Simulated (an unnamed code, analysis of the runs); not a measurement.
# From contact to tunnelling in a linear Ir chain, part 4 of 4

Wanted: the passage from contact to tunnelling in a linear Ir chain.

unnamed code; DFT LDA, plane waves, PAW; relaxation of a chain's period (the session's first sound run).

So far, conductance of the junction (G₀): step 4 (transmission between the leads, stretch of the bond -0.2 Å …) 4.80; step 8 (stretch of the bond 1.2 Å) 1.29; step 9 (stretch of the bond 1.8 Å) 0.521; step 11 (stretch of the bond 2.5 Å) 0.147; step 12 (stretch of the bond 3.3 Å, k-mesh 1×1×4) 0.0254.

## 13. Transmission between the leads, stretch of the bond 4.2 Å, k-mesh 1×1×4

Level of this step: DFT LDA, plane waves, PAW; transmission of a junction in a chain (unnamed code).

The bond is now opened by 4.2 Å, the other bonds kept.

The cell differs from the one that the last finished run ended in (c 30.222 → 31.122 Å).

input.yaml reads:

```yaml
crystal:
  lattice:
    - [7.5, 0.0, 0.0]
    - [0.0, 7.5, 0.0]
    - [0.0, 0.0, 31.1220099782]
  atoms:
    - { symbol: Ir, position: [0.5, 0.5, 0.0], spin: 0.4 }
    - { symbol: Ir, position: [0.5, 0.5, 0.072087273], spin: 0.4 }
    - { symbol: Ir, position: [0.5, 0.5, 0.144174546], spin: 0.4 }
    - { symbol: Ir, position: [0.5, 0.5, 0.216261819], spin: 0.4 }
    - { symbol: Ir, position: [0.5, 0.5, 0.288349092], spin: 0.4 }
    - { symbol: Ir, position: [0.5, 0.5, 0.360436365], spin: 0.4 }
    - { symbol: Ir, position: [0.5, 0.5, 0.567476362], spin: 0.4 }
    - { symbol: Ir, position: [0.5, 0.5, 0.639563635], spin: 0.4 }
    - { symbol: Ir, position: [0.5, 0.5, 0.711650908], spin: 0.4 }
    - { symbol: Ir, position: [0.5, 0.5, 0.783738181], spin: 0.4 }
    - { symbol: Ir, position: [0.5, 0.5, 0.855825454], spin: 0.4 }
    - { symbol: Ir, position: [0.5, 0.5, 0.927912727], spin: 0.4 }
magnetization:
  spin_polarized: true
kpoints:
  mp_grid: { grid: [1, 1, 4] }
scf:
  occupations: { method: fermi_dirac, width: 0.05 }
hamiltonian:
  xc: lda
output:
  transmission:
    e_range: [-2, 2]
    de: 0.035
    kmesh: [1, 1]
    reduced_basis: true
    leads: [[11, 0]]
  dos: { projected: true, e_range: [-4, 3] }
  write_potential: true
  write_density: true
  volumetric_format: npy
```

Command:

```sh
> dft run input.yaml --threads 4 --pin off --max-ram 8192MiB --backend cpu --events-out ev --progress --plain --runs-dir out
```

Numbers of over 12 decimals in the logs are rounded to 6 here.

The log of the run:

```text
[...]
Crystal: 12 atoms, lattice volume = 1750.613 Å³
Basis set: ecut = 420 eV, 34249 PW (Γ)
Bands: 126, of which v1, the nominal top of the filled ones, is band 102 counted from 1 (101 counted from 0)
Symmetry: 16 space group operations
[...]
k-points: 3 of 4
[...]
Starting moments: Σ|m| = 4.8 μB on 12 of 12 sites
[...]
filled         : 1.4 meV under the level at which it is neutral
    channels       : 4.000000e0 up, 6.000000e0 down
[...]
junction   : crystal 0 to crystal 0, -0.42 to 28.45 Å
    transmission   : 2.957830e-3 up, 3.146000e-3 down
[...]
conductance    : 4.2209e11 S/m² at 300 K (4.2444e11 on every other energy)
[...]
resistance     : 2.3677e0 Ω µm² beyond half of each lead's own
[key lines of the parts left out:]
SCF converged after 20 iterations
Magnetization: 7.9432 μB (105.9716 up, 98.0284 down)
Free energy (F): -139902.768192 eV
Fermi energy:    -2.819295 eV
```

It took 1.7 min on 4 threads of Arm Neoverse V2, shared host; peak memory 3.9 GiB.

The conductance is 0.00306 G₀, with 4 spin-up and 6 spin-down channels open in the lead. The conductance is 0.12 times that of the last run that gave one. The lead's Hamiltonian steps by 91.4 meV, which the program calls too much for a lead. The largest term of the program's error estimate is 8 %.

## 14. Comparing the runs

Times are for 4 threads of Arm Neoverse V2, shared host. The series side by side:

```tsv
no.	stretch of the bond (Å)	conductance at 300 K (G₀)	time	memory (GiB)
1	-0.2	4.801	80 s	3.4
2	0.3	4.508	86 s	3.5
3	0.7	2.844	91 s	3.5
4	1.2	1.289	84 s	3.6
5	1.8	0.5208	92 s	3.6
6	2.5	0.1469	1.7 min	3.7
7	3.3	0.02544	1.7 min	3.8
8	4.2	0.003064	1.7 min	3.9
```

The runs together, line spin up. The transmission, spin up by energy, zero at the Fermi level:

```tsv
energy (eV)	-0.2	0.3	1.2	1.8	3.3	4.2
-2.000	3.45	2.81	0.677	0.208	0.00428	3.5e-4
-1.895	3.47	2.86	0.613	0.178	0.00362	2.9e-4
-1.790	3.75	3.00	0.583	0.167	0.00341	2.8e-4
-1.685	4.69	3.45	0.654	0.177	0.00367	3.1e-4
-1.615	4.65	3.84	0.633	0.184	0.00404	3.4e-4
-1.510	4.60	3.62	0.678	0.209	0.00495	4.3e-4
-1.405	4.85	3.61	0.748	0.244	0.00621	5.6e-4
-1.300	5.21	3.86	0.823	0.281	0.00762	7.0e-4
-1.195	5.43	4.22	0.895	0.312	0.00889	8.4e-4
-1.090	5.50	4.44	0.947	0.334	0.00989	9.5e-4
-0.985	5.55	4.55	0.986	0.349	0.0107	0.00105
-0.915	5.61	4.69	1.03	0.361	0.0113	0.00113
-0.810	5.73	5.06	1.19	0.391	0.0124	0.00126
-0.740	5.77	5.30	1.32	0.422	0.0135	0.00138
-0.705	5.79	5.37	1.27	0.423	0.0140	0.00145
-0.635	5.79	5.40	1.12	0.418	0.0152	0.00161
-0.600	5.78	5.36	1.09	0.423	0.0159	0.00170
-0.495	5.65	4.94	1.09	0.448	0.0182	0.00200
-0.390	5.50	4.66	1.11	0.474	0.0206	0.00231
-0.285	5.72	5.02	1.12	0.491	0.0224	0.00256
-0.215	5.81	4.10	1.09	0.495	0.0232	0.00269
-0.110	3.79	3.49	1.08	0.497	0.0240	0.00283
-0.005	3.77	3.45	1.07	0.498	0.0247	0.00296
0.100	3.74	3.39	1.06	0.500	0.0256	0.00311
0.205	3.72	3.35	1.05	0.504	0.0266	0.00330
0.310	3.69	3.32	1.05	0.510	0.0280	0.00355
0.415	3.68	3.31	1.06	0.518	0.0296	0.00383
0.485	3.67	3.31	1.06	0.523	0.0307	0.00404
0.590	3.66	3.28	1.06	0.530	0.0322	0.00432
0.695	3.63	3.15	1.06	0.535	0.0335	0.00455
0.800	3.43	2.85	1.06	0.543	0.0351	0.00486
0.905	2.84	2.66	1.07	0.554	0.0374	0.00528
1.010	2.84	2.66	1.08	0.570	0.0407	0.00590
1.115	2.84	2.66	1.09	0.586	0.0445	0.00664
1.185	2.84	2.65	1.10	0.597	0.0473	0.00718
1.290	2.83	2.65	1.10	0.613	0.0518	0.00811
1.395	2.82	2.63	1.10	0.629	0.0570	0.00919
1.500	2.81	2.61	1.10	0.644	0.0628	0.0105
1.605	2.79	2.58	1.09	0.659	0.0695	0.0119
1.710	2.76	2.54	1.08	0.674	0.0771	0.0137
1.815	2.72	2.48	1.06	0.689	0.0858	0.0158
1.885	2.69	2.42	1.05	0.699	0.0924	0.0174
```

## 15. The trend

This step: exponential fit of the tunnelling conductance (analysis of the runs above).

A straight line through the logarithm tests for exponential decay.

The conductance of the junction by stretch of one bond:

```tsv
stretch of one bond (Å)	conductance of the junction (G₀)
1.800	0.521
2.500	0.147
3.300	0.0254
4.200	0.00306
```

Least-squares line through the logarithm of the conductance of the junction (ln values against stretch of one bond). The fit:

```tsv
slope	intercept	r.m.s. residual	points
-2.152	3.34	0.1063	4
```

By hand, from the two widest gaps: β = ln(0.0254 / 0.00306) / 0.9 Å = 2.35 per Å. With G ∝ exp(−2κd), κ = 1.176 Å⁻¹, and a flat barrier of ħ²κ²/2m = 3.81 eV·Å² × κ² = 5.27 eV would give it.

## 16. A varied input

This step: DFT LDA, plane waves, PAW; transmission of a junction in a chain; changed: output.transmission.e_range = [-80, 80], output.transmission.de = 5, scf.max_iter = 75 (unnamed code).

The input of the transmission run (1.2 Å) is made doubtful on purpose.

input.yaml reads:

```yaml
crystal:
  lattice:
    - [7.5, 0.0, 0.0]
    - [0.0, 7.5, 0.0]
    - [0.0, 0.0, 28.1220099782]
  atoms:
    - { symbol: Ir, position: [0.5, 0.5, 0.0], spin: 0.4 }
    - { symbol: Ir, position: [0.5, 0.5, 0.0797774], spin: 0.4 }
    - { symbol: Ir, position: [0.5, 0.5, 0.159554799], spin: 0.4 }
    - { symbol: Ir, position: [0.5, 0.5, 0.239332199], spin: 0.4 }
    - { symbol: Ir, position: [0.5, 0.5, 0.319109599], spin: 0.4 }
    - { symbol: Ir, position: [0.5, 0.5, 0.398886999], spin: 0.4 }
    - { symbol: Ir, position: [0.5, 0.5, 0.521335602], spin: 0.4 }
    - { symbol: Ir, position: [0.5, 0.5, 0.601113001], spin: 0.4 }
    - { symbol: Ir, position: [0.5, 0.5, 0.680890401], spin: 0.4 }
    - { symbol: Ir, position: [0.5, 0.5, 0.760667801], spin: 0.4 }
    - { symbol: Ir, position: [0.5, 0.5, 0.840445201], spin: 0.4 }
    - { symbol: Ir, position: [0.5, 0.5, 0.9202226], spin: 0.4 }
magnetization:
  spin_polarized: true
kpoints:
  mp_grid: { grid: [1, 1, 5] }
scf:
  occupations: { method: fermi_dirac, width: 0.05 }
  max_iter: 75
hamiltonian:
  xc: lda
output:
  transmission:
    e_range: [-80, 80]
    de: 5
    kmesh: [1, 1]
    reduced_basis: true
    leads: [[11, 0]]
  dos: { projected: true, e_range: [-4, 3] }
  write_potential: true
  write_density: true
  volumetric_format: npy
```

The log of the run:

```text
Error: inconsistent input (output.transmission.e_range, basis.ecutwfc): energies over 52 eV from the Fermi level are not served at this cutoff: ask for nearer ones, or raise it
```

It took 0.12 s on 4 threads; peak memory 0.077 GiB.

The input was rejected at the start.

The program's message: “Error: inconsistent input (output.transmission.e_range, basis.ecutwfc): energies over 52 eV from the Fermi level are not served at this cutoff: ask for nearer ones, or raise it”

The change that led to it: output.transmission.e_range = [-80, 80] and output.transmission.de = 5.

## 17. Results

| Property | Result |
| --- | --- |
| conductance, bond stretched by -0.2 Å | 4.80 G₀ |
| conductance, bond stretched by 0.3 Å | 4.51 G₀ |
| conductance, bond stretched by 0.7 Å | 2.84 G₀ |
| conductance, bond stretched by 1.2 Å | 1.29 G₀ |
| conductance, bond stretched by 1.8 Å | 0.521 G₀ |
| conductance, bond stretched by 2.5 Å | 0.147 G₀ |
| conductance, bond stretched by 3.3 Å | 0.0254 G₀ |
| conductance, bond stretched by 4.2 Å | 0.00306 G₀ |
| mean slope of −ln G over the 4 widest gaps | 2.15 per Å, one decade in 1.07 Å |

**Reading.** The conductance falls from 4.80 G₀ to 0.00306 G₀ as the bond goes from -0.2 to 4.2 Å of stretch. The fit over the 4 widest gaps begins near contact or bends, so its slope of 2.15 per Å is a mean and no vacuum decay constant. The other bonds were kept at the relaxed length, so the jump to contact of a real chain is absent. Transport is coherent and elastic here: the atoms are frozen, so scattering by vibrations plays no part. Spin-orbit coupling is left out, which matters for the bands of heavy atoms. No search over magnetic orders was made; another may lie lower. In 8 runs the program finds the step of the lead's Hamiltonian too large, so longer leads may change the transmission. One term of the program's error estimate for a conductance, of a junction or of the perfect wire, reaches 10 % in this session. For the perfect chain only parallel moments were started; its antiparallel and spiral orders were not tested. The lead's cell of one atom keeps the chain straight and evenly spaced; a zigzag or dimerised form may lie lower.

[Logs are printed without paths, hosts, clocks, repeated set-up lines and the standing remarks that a program may print on its own settings, such as how far it seeks lower states.]

[Hosts, paths, dates, database ids (printed as entryN), source tags and the programs' standing remarks are cut or masked in the printed files.]
